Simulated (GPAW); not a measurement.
## Screening of a field by 1T-CdCl2 monolayer

Wanted: the out-of-plane polarisability of 1T-CdCl2 monolayer.

Program: GPAW 26.7.0. Level of theory: GPAW, PAW setups; layer in a repeated cell with vacuum, relaxation of atoms and in-plane cell, in the first sound run; inputs show where later runs differ. Results are calculated unless marked as measured.

### 1. The structure

The cell holds 3 atoms: 2 Cl and 1 Cd. Cell: a = 3.910 Å, b = 3.910 Å, c = 15.789 Å, α = 90.0°, β = 90.0°, γ = 120.0°. Vacuum lies along c.

### 2. Relaxation

The atoms are relaxed first, since the surface dipole, and with it the work function, follows the positions of the outer layers.

File run.py:

```python
import json
import numpy as np
from ase import Atoms
from ase.filters import FrechetCellFilter
from ase.optimize import BFGS
from gpaw import GPAW, PW

slab = Atoms(
    ['Cl', 'Cd', 'Cl'],
    positions=[
        [1.95500, 1.12872, 7.00000],
        [0.00000, 0.00000, 7.89443],
        [-0.00000, 2.25744, 8.78885]],
    cell=[[3.91, 0.0, 0.0], [-1.955, 3.38616, 0.0], [0.0, 0.0, 15.7889]],
    pbc=[True, True, True])

slab.calc = GPAW(mode=PW(600), xc='PBE', kpts={'size': (9, 9, 1), 'gamma': True},
                 occupations={'name': 'fermi-dirac', 'width': 0.05}, nbands='160%',
                 convergence={'density': 1e-05}, maxiter=200,
                 symmetry={'tolerance': 1e-3}, txt='slab.txt')
result = {}
# The in-plane cell is free; stress needs a cell that repeats along all three vectors
path = []
opt = BFGS(FrechetCellFilter(slab, mask=[1, 1, 0, 0, 0, 1]), maxstep=0.2)
opt.attach(lambda: path.append((slab.get_potential_energy(), slab.positions.tolist(), slab.get_forces().tolist())))
result['relaxed'] = bool(opt.run(fmax=0.02, steps=45))
result['path'] = path
result['cell'] = slab.cell.tolist()
print('in-plane lattice', slab.cell.cellpar().round(4)[[0, 1, 5]])
energy = slab.get_potential_energy()
fermi = slab.calc.get_fermi_level()
v = slab.calc.get_electrostatic_potential().mean((0, 1)) - fermi
n = slab.calc.get_pseudo_density().mean((0, 1))
L = slab.cell[2, 2]
z = np.arange(len(v)) * L / len(v)
low, high = slab.positions[:, 2].min(), slab.positions[:, 2].max()
below, above = np.interp([low - 4.8, high + 4.8], z, v)
slopes = [np.interp(x, z, np.gradient(v, z)) for x in (low - 4.8, high + 4.8)]
eps = np.array([[slab.calc.get_eigenvalues(k, s) for k in range(len(slab.calc.get_ibz_k_points()))]
                for s in range(slab.calc.get_number_of_spins())]) - fermi
top, bottom = eps[eps < 0].max(), eps[eps > 0].min()
dipole = slab.get_dipole_moment()[2]
print(f'energy {energy:.4f} eV, Fermi level {fermi:.4f} eV, dipole {dipole:.5f} e A')
print(f'potential 4.8 A off the faces, from the Fermi level: lower {below:.4f} eV, upper {above:.4f} eV')
print(f'slope of the potential there: lower {slopes[0]:.5f}, upper {slopes[1]:.5f} eV/A')
print(f'nearest levels on the mesh: {top:.4f} and {bottom:.4f} eV')
print('magnetic moment', round(slab.get_magnetic_moment(), 3))
result.update(energy=energy, fermi=fermi, dipole=dipole, below=below, above=above, slopes=slopes, edges=[top, bottom],
              z=z.tolist(), v=v.tolist(), n=n.tolist(), positions=slab.positions.tolist(),
              forces=slab.get_forces(apply_constraint=False).tolist(), moments=slab.get_magnetic_moments().tolist())
json.dump(result, open('result.json', 'w'))
```

The run is started by

```
$ OMP_NUM_THREADS=1 OPENBLAS_NUM_THREADS=1 python run.py
```

What it wrote:

```text
Step          Energy          fmax
BFGS:    0       -5.892117        3.969153
BFGS:    1       -6.634639        2.916591
BFGS:    2       -7.494414        1.147809
BFGS:    3       -7.607204        0.628132
BFGS:    4       -7.636478        0.491552
BFGS:    5       -7.657203        0.608174
BFGS:    6       -7.701400        0.716377
BFGS:    7       -7.759981        0.685135
BFGS:    8       -7.817105        0.450596
BFGS:    9       -7.849329        0.144930
BFGS:   10       -7.853020        0.009534
in-plane lattice [  3.8914   3.8914 120.    ]
energy -7.8530 eV, Fermi level -3.5034 eV, dipole -0.00053 e A
potential 4.8 A off the faces, from the Fermi level: lower 6.8390 eV, upper 6.8405 eV
slope of the potential there: lower -0.00045, upper -0.00043 eV/A
nearest levels on the mesh: -1.1832 and 2.7186 eV
magnetic moment 0.0
```

Wall time 2.2 min (1 thread of AMD EPYC 9B45 (Zen 5), shared host); peak memory 0.34 GiB.

Numbers from this step:

```yaml
dipole_along_the_normal: -5.27e-4 e·Å
levels_nearest_the_fermi_level_on_the_mesh: -1.183, 2.719 eV from the Fermi level
```

Table of electrostatic potential energy of an electron (without an applied field's), less the Fermi level, planar mean by z:

| z (Å) | electrostatic potential energy of an electron (without an applied field's), less the Fermi level, planar mean (eV) |
| --- | --- |
| 0.0 | 6.84 |
| 0.5 | 6.84 |
| 1.0 | 6.84 |
| 1.5 | 6.84 |
| 2.0 | 6.84 |
| 2.5 | 6.84 |
| 3.0 | 6.84 |
| 3.5 | 6.84 |
| 4.0 | 6.83 |
| 4.5 | 6.79 |
| 5.0 | 6.57 |
| 5.5 | 5.39 |
| 6.0 | -0.513 |
| 6.5 | -10.1 |
| 7.0 | -2.29 |
| 7.5 | -5.74 |
| 8.0 | -9.93 |
| 8.5 | -2.74 |
| 9.0 | -5.25 |
| 9.5 | -7.81 |
| 10.0 | 3.08 |
| 10.5 | 6.13 |
| 11.0 | 6.71 |
| 11.5 | 6.82 |
| 12.0 | 6.84 |
| 12.5 | 6.84 |
| 13.0 | 6.84 |
| 13.5 | 6.84 |
| 14.0 | 6.84 |
| 14.5 | 6.84 |
| 15.0 | 6.84 |
| 15.5 | 6.84 |

Table of pseudo valence density, planar mean by z:

| z (Å) | pseudo valence density, planar mean (e/Å³) |
| --- | --- |
| 0.00 | 0 |
| 0.35 | 0 |
| 0.88 | 0 |
| 1.23 | 0 |
| 1.75 | 0 |
| 2.11 | 9.8e-7 |
| 2.46 | 3.4e-6 |
| 2.98 | 2.0e-5 |
| 3.33 | 6.3e-5 |
| 3.86 | 3.6e-4 |
| 4.21 | 0.00116 |
| 4.56 | 0.00375 |
| 5.09 | 0.0225 |
| 5.44 | 0.0733 |
| 5.96 | 0.297 |
| 6.32 | 0.353 |
| 6.67 | 0.393 |
| 7.19 | 0.367 |
| 7.54 | 0.574 |
| 8.07 | 0.802 |
| 8.42 | 0.418 |
| 8.95 | 0.404 |
| 9.30 | 0.352 |
| 9.65 | 0.356 |
| 10.18 | 0.127 |
| 10.53 | 0.0409 |
| 11.05 | 0.00679 |
| 11.40 | 0.00208 |
| 11.75 | 6.4e-4 |
| 12.28 | 1.1e-4 |
| 12.63 | 3.5e-5 |
| 13.16 | 6.4e-6 |
| 13.51 | 2.1e-6 |
| 13.86 | 0 |
| 14.39 | 0 |
| 14.74 | 0 |
| 15.26 | 0 |
| 15.61 | 0 |

The relaxation lowered the energy of the cell by 1.96 eV (energies extrapolated to zero smearing; the optimiser's log prints free energies). The largest force left on a free atom is 0.0068 eV/Å.

### 3. The slab's potential

The work function is the vacuum plateau of the electrostatic potential less the Fermi level; a dipole layer lets the two faces have plateaus of their own.

This step: GPAW, PAW setups; slab in vacuum (GPAW 26.7.0).

The cell differs from the one that the last finished run ended in (c 15.789 → 16.883 Å).

run.py, as its differences from that of step 2:

```diff
@@ -3,4 +3,2 @@
 from ase import Atoms
-from ase.filters import FrechetCellFilter
-from ase.optimize import BFGS
 from gpaw import GPAW, PW
@@ -10,21 +8,14 @@
     positions=[
-        [1.95500, 1.12872, 7.00000],
-        [0.00000, 0.00000, 7.89443],
-        [-0.00000, 2.25744, 8.78885]],
-    cell=[[3.91, 0.0, 0.0], [-1.955, 3.38616, 0.0], [0.0, 0.0, 15.7889]],
-    pbc=[True, True, True])
+        [1.94569, 1.12334, 7.00000],
+        [-0.00000, -0.00000, 8.44155],
+        [-0.00000, 2.24669, 9.88309]],
+    cell=[[3.89137, 0.0, 0.0], [-1.94569, 3.37003, 0.0], [0.0, 0.0, 16.8831]],
+    pbc=[True, True, False])
 
-slab.calc = GPAW(mode=PW(600), xc='PBE', kpts={'size': (9, 9, 1), 'gamma': True},
+slab.calc = GPAW(mode=PW(400), xc='PBE', kpts={'size': (9, 9, 1), 'gamma': True},
                  occupations={'name': 'fermi-dirac', 'width': 0.05}, nbands='160%',
                  convergence={'density': 1e-05}, maxiter=200,
+                 poissonsolver={'dipolelayer': 'xy'},
                  symmetry={'tolerance': 1e-3}, txt='slab.txt')
 result = {}
-# The in-plane cell is free; stress needs a cell that repeats along all three vectors
-path = []
-opt = BFGS(FrechetCellFilter(slab, mask=[1, 1, 0, 0, 0, 1]), maxstep=0.2)
-opt.attach(lambda: path.append((slab.get_potential_energy(), slab.positions.tolist(), slab.get_forces().tolist())))
-result['relaxed'] = bool(opt.run(fmax=0.02, steps=45))
-result['path'] = path
-result['cell'] = slab.cell.tolist()
-print('in-plane lattice', slab.cell.cellpar().round(4)[[0, 1, 5]])
 energy = slab.get_potential_energy()
```

What it wrote:

```text
energy -7.6898 eV, Fermi level -2.6700 eV, dipole -0.00016 e A
potential 4.8 A off the faces, from the Fermi level: lower 5.7904 eV, upper 5.7915 eV
slope of the potential there: lower -0.00003, upper 0.00003 eV/A
nearest levels on the mesh: -2.2318 and 1.6671 eV
magnetic moment 0.0
```

It took 7.8 s on 1 thread; peak memory 0.19 GiB.

Numbers from this step:

| Item | Value |
| --- | --- |
| dipole along the normal | -1.57e-4 e·Å |
| levels nearest the Fermi level on the mesh | -2.232, 1.667 eV from the Fermi level |
| upper work function | 5.791 eV |
| lower work function | 5.790 eV |
| upper ionisation energy | 8.023 eV |

Table of electrostatic potential energy of an electron (without an applied field's), less the Fermi level, planar mean by z:

| z (Å) | electrostatic potential energy of an electron (without an applied field's), less the Fermi level, planar mean (eV) |
| --- | --- |
| 0 | 5.79 |
| 1 | 5.79 |
| 2 | 5.79 |
| 3 | 5.79 |
| 4 | 5.79 |
| 5 | 5.75 |
| 6 | 4.56 |
| 7 | -11.0 |
| 8 | -6.01 |
| 9 | -4.35 |
| 10 | -9.79 |
| 11 | 4.96 |
| 12 | 5.76 |
| 13 | 5.79 |
| 14 | 5.79 |
| 15 | 5.79 |
| 16 | 5.79 |

The pseudo valence density, planar mean by z:

| z (Å) | pseudo valence density, planar mean (e/Å³) |
| --- | --- |
| 0.00 | 0 |
| 0.42 | 0 |
| 0.84 | 0 |
| 1.27 | 0 |
| 1.90 | 0 |
| 2.32 | 0 |
| 2.74 | 1.3e-6 |
| 3.17 | 5.7e-6 |
| 3.59 | 2.3e-5 |
| 4.01 | 9.6e-5 |
| 4.43 | 3.9e-4 |
| 4.85 | 0.00159 |
| 5.49 | 0.0136 |
| 5.91 | 0.0569 |
| 6.33 | 0.204 |
| 6.75 | 0.361 |
| 7.18 | 0.385 |
| 7.60 | 0.373 |
| 8.02 | 0.496 |
| 8.65 | 0.757 |
| 9.07 | 0.377 |
| 9.50 | 0.404 |
| 9.92 | 0.346 |
| 10.34 | 0.311 |
| 10.76 | 0.113 |
| 11.19 | 0.0280 |
| 11.82 | 0.00324 |
| 12.24 | 7.9e-4 |
| 12.66 | 1.9e-4 |
| 13.08 | 4.9e-5 |
| 13.51 | 1.3e-5 |
| 13.93 | 3.5e-6 |
| 14.35 | 1.2e-6 |
| 14.77 | 0 |
| 15.41 | 0 |
| 15.83 | 0 |
| 16.25 | 0 |
| 16.67 | 0 |

The layer is gapped, so the Fermi level lies somewhere inside the gap, set by smearing and numerics, and these work functions are no property of the material; the band edges below the vacuum level are. The potential is flat to 2.9e-5 eV/Å where it is read, so the vacuum is wide enough.

### 4. Field on

A uniform field along the normal polarises the slab; the atoms stay fixed, so this is the electronic response alone.

run.py, as its differences from that of step 3:

```diff
@@ -4,2 +4,3 @@
 from gpaw import GPAW, PW
+from gpaw.external import ConstantElectricField
 
@@ -18,2 +19,3 @@
                  poissonsolver={'dipolelayer': 'xy'},
+                 external=ConstantElectricField(-0.2, [0, 0, 1]),
                  symmetry={'tolerance': 1e-3}, txt='slab.txt')
```

What it wrote:

```text
energy -7.6955 eV, Fermi level -2.7646 eV, dipole -0.05734 e A
potential 4.8 A off the faces, from the Fermi level: lower 5.4904 eV, upper 6.2818 eV
slope of the potential there: lower -0.00003, upper 0.00005 eV/A
nearest levels on the mesh: -2.1333 and 1.7582 eV
magnetic moment 0.0
```

Wall time 19 s (1 thread); peak memory 0.26 GiB.

This step gave:

```yaml
dipole_along_the_normal: -0.05734 e·Å
levels_nearest_the_fermi_level_on_the_mesh: -2.133, 1.758 eV from the Fermi level
potential_below_the_slab_the_applied_field_s_own_ramp_left_out: 5.490 eV from the Fermi level
potential_above_the_slab_the_applied_field_s_own_ramp_left_out: 6.282 eV from the Fermi level
```

Electrostatic potential energy of an electron (without an applied field's), less the Fermi level, planar mean against z:

| z (Å) | electrostatic potential energy of an electron (without an applied field's), less the Fermi level, planar mean (eV) |
| --- | --- |
| 0.0 | 5.89 |
| 0.5 | 5.49 |
| 1.0 | 5.49 |
| 1.5 | 5.49 |
| 2.0 | 5.49 |
| 2.5 | 5.49 |
| 3.0 | 5.49 |
| 3.5 | 5.49 |
| 4.0 | 5.49 |
| 4.5 | 5.48 |
| 5.0 | 5.45 |
| 5.5 | 5.28 |
| 6.0 | 4.30 |
| 6.5 | -0.823 |
| 7.0 | -11.2 |
| 7.5 | -3.80 |
| 8.0 | -5.99 |
| 8.5 | -11.1 |
| 9.0 | -4.17 |
| 9.5 | -5.13 |
| 10.0 | -9.45 |
| 10.5 | 1.77 |
| 11.0 | 5.42 |
| 11.5 | 6.12 |
| 12.0 | 6.25 |
| 12.5 | 6.28 |
| 13.0 | 6.28 |
| 13.5 | 6.28 |
| 14.0 | 6.28 |
| 14.5 | 6.28 |
| 15.0 | 6.28 |
| 15.5 | 6.28 |
| 16.0 | 6.28 |
| 16.5 | 6.26 |

Force by atom:

| atom | x (eV/Å) | y (eV/Å) | z (eV/Å) | size |
| --- | --- | --- | --- | --- |
| Cl1 | 0.000 | 0.000 | 0.053 | 0.053 |
| Cd2 | 0.000 | 0.000 | -0.104 | 0.104 |
| Cl3 | 0.000 | 0.000 | 0.051 | 0.051 |

The dipole is now -0.0573 e Å, against -1.6e-4 in the run without a field.

### 5. Field on

run.py, as its differences from that of step 4:

```diff
@@ -19,3 +19,3 @@
                  poissonsolver={'dipolelayer': 'xy'},
-                 external=ConstantElectricField(-0.2, [0, 0, 1]),
+                 external=ConstantElectricField(-0.1, [0, 0, 1]),
                  symmetry={'tolerance': 1e-3}, txt='slab.txt')
```

What it wrote:

```text
energy -7.6912 eV, Fermi level -2.7881 eV, dipole -0.02866 e A
potential 4.8 A off the faces, from the Fermi level: lower 5.7114 eV, upper 6.1070 eV
slope of the potential there: lower -0.00004, upper 0.00005 eV/A
nearest levels on the mesh: -2.1128 and 1.7842 eV
magnetic moment 0.0
```

Run time: 20 s. Hardware: 1 thread; peak memory 0.26 GiB.

This step gave:

```
dipole along the normal                                         : -0.02866 e·Å
levels nearest the Fermi level on the mesh                      : -2.113, 1.784 eV from the Fermi level
potential below the slab, the applied field's own ramp left out : 5.711 eV from the Fermi level
potential above the slab, the applied field's own ramp left out : 6.107 eV from the Fermi level
```

Electrostatic potential energy of an electron (without an applied field's), less the Fermi level, planar mean against z:

| z (Å) | electrostatic potential energy of an electron (without an applied field's), less the Fermi level, planar mean (eV) |
| --- | --- |
| 0.0 | 5.91 |
| 0.5 | 5.71 |
| 1.0 | 5.71 |
| 1.5 | 5.71 |
| 2.0 | 5.71 |
| 2.5 | 5.71 |
| 3.0 | 5.71 |
| 3.5 | 5.71 |
| 4.0 | 5.71 |
| 4.5 | 5.70 |
| 5.0 | 5.67 |
| 5.5 | 5.49 |
| 6.0 | 4.50 |
| 6.5 | -0.646 |
| 7.0 | -11.0 |
| 7.5 | -3.70 |
| 8.0 | -5.93 |
| 8.5 | -11.1 |
| 9.0 | -4.19 |
| 9.5 | -5.19 |
| 10.0 | -9.55 |
| 10.5 | 1.63 |
| 11.0 | 5.26 |
| 11.5 | 5.95 |
| 12.0 | 6.08 |
| 12.5 | 6.10 |
| 13.0 | 6.11 |
| 13.5 | 6.11 |
| 14.0 | 6.11 |
| 14.5 | 6.11 |
| 15.0 | 6.11 |
| 15.5 | 6.11 |
| 16.0 | 6.11 |
| 16.5 | 6.09 |

Force by atom:

| atom | x (eV/Å) | y (eV/Å) | z (eV/Å) | size |
| --- | --- | --- | --- | --- |
| Cl1 | 0.0000 | 0.0000 | 0.0263 | 0.0263 |
| Cd2 | 0.0000 | 0.0000 | -0.0520 | 0.0520 |
| Cl3 | 0.0000 | 0.0000 | 0.0254 | 0.0254 |

The dipole is now -0.0287 e Å, against -1.6e-4 in the run without a field.

### 6. In a field

run.py, as its differences from that of step 5:

```diff
@@ -19,3 +19,3 @@
                  poissonsolver={'dipolelayer': 'xy'},
-                 external=ConstantElectricField(-0.1, [0, 0, 1]),
+                 external=ConstantElectricField(-0.05, [0, 0, 1]),
                  symmetry={'tolerance': 1e-3}, txt='slab.txt')
```

What it wrote:

```text
energy -7.6901 eV, Fermi level -2.7951 eV, dipole -0.01433 e A
potential 4.8 A off the faces, from the Fermi level: lower 5.8173 eV, upper 6.0151 eV
slope of the potential there: lower -0.00004, upper 0.00004 eV/A
nearest levels on the mesh: -2.1065 and 1.7919 eV
magnetic moment 0.0
```

It took 19 s on 1 thread; peak memory 0.26 GiB.

### 7. Field on

run.py, as its differences from that of step 6:

```diff
@@ -19,3 +19,3 @@
                  poissonsolver={'dipolelayer': 'xy'},
-                 external=ConstantElectricField(-0.05, [0, 0, 1]),
+                 external=ConstantElectricField(0.05, [0, 0, 1]),
                  symmetry={'tolerance': 1e-3}, txt='slab.txt')
```

What it wrote:

```text
energy -7.6901 eV, Fermi level -2.7950 eV, dipole 0.01434 e A
potential 4.8 A off the faces, from the Fermi level: lower 6.0150 eV, upper 5.8171 eV
slope of the potential there: lower -0.00004, upper 0.00004 eV/A
nearest levels on the mesh: -2.1066 and 1.7918 eV
magnetic moment 0.0
```

Elapsed: 18 s, on 1 thread; peak memory 0.26 GiB.

### 8. In a field

run.py, as its differences from that of step 7:

```diff
@@ -19,3 +19,3 @@
                  poissonsolver={'dipolelayer': 'xy'},
-                 external=ConstantElectricField(0.05, [0, 0, 1]),
+                 external=ConstantElectricField(0.1, [0, 0, 1]),
                  symmetry={'tolerance': 1e-3}, txt='slab.txt')
```

What it wrote:

```text
energy -7.6912 eV, Fermi level -2.7879 eV, dipole 0.02867 e A
potential 4.8 A off the faces, from the Fermi level: lower 6.1069 eV, upper 5.7112 eV
slope of the potential there: lower -0.00005, upper 0.00004 eV/A
nearest levels on the mesh: -2.1130 and 1.7840 eV
magnetic moment 0.0
```

Wall time 20 s (1 thread); peak memory 0.26 GiB.

Electrostatic potential energy of an electron (without an applied field's), less the Fermi level, planar mean against z:

| z (Å) | electrostatic potential energy of an electron (without an applied field's), less the Fermi level, planar mean (eV) |
| --- | --- |
| 0.0 | 5.91 |
| 0.5 | 6.11 |
| 1.0 | 6.11 |
| 1.5 | 6.11 |
| 2.0 | 6.11 |
| 2.5 | 6.11 |
| 3.0 | 6.11 |
| 3.5 | 6.11 |
| 4.0 | 6.10 |
| 4.5 | 6.10 |
| 5.0 | 6.06 |
| 5.5 | 5.87 |
| 6.0 | 4.86 |
| 6.5 | -0.340 |
| 7.0 | -10.8 |
| 7.5 | -3.56 |
| 8.0 | -5.86 |
| 8.5 | -11.1 |
| 9.0 | -4.28 |
| 9.5 | -5.36 |
| 10.0 | -9.80 |
| 10.5 | 1.31 |
| 11.0 | 4.89 |
| 11.5 | 5.56 |
| 12.0 | 5.68 |
| 12.5 | 5.71 |
| 13.0 | 5.71 |
| 13.5 | 5.71 |
| 14.0 | 5.71 |
| 14.5 | 5.71 |
| 15.0 | 5.71 |
| 15.5 | 5.71 |
| 16.0 | 5.71 |
| 16.5 | 5.72 |

The dipole is now 0.0287 e Å, against -1.6e-4 in the run without a field.

### 9. Field on

run.py, as its differences from that of step 8:

```diff
@@ -19,3 +19,3 @@
                  poissonsolver={'dipolelayer': 'xy'},
-                 external=ConstantElectricField(0.1, [0, 0, 1]),
+                 external=ConstantElectricField(0.2, [0, 0, 1]),
                  symmetry={'tolerance': 1e-3}, txt='slab.txt')
```

What it wrote:

```text
energy -7.6955 eV, Fermi level -2.7644 eV, dipole 0.05734 e A
potential 4.8 A off the faces, from the Fermi level: lower 6.2816 eV, upper 5.4902 eV
slope of the potential there: lower -0.00005, upper 0.00003 eV/A
nearest levels on the mesh: -2.1335 and 1.7580 eV
magnetic moment 0.0
```

Elapsed: 19 s, on 1 thread; peak memory 0.26 GiB.

The dipole is now 0.0573 e Å, against -1.6e-4 in the run without a field.

(Continued in part 2 of 2.)

[Logs are printed without paths, hosts, clocks, repeated set-up lines and the standing remarks that a program may print on its own settings, such as how far it seeks lower states.]

[Hosts, paths, dates, database ids (printed as entryN), source tags and the programs' standing remarks are cut or masked in the printed files.]
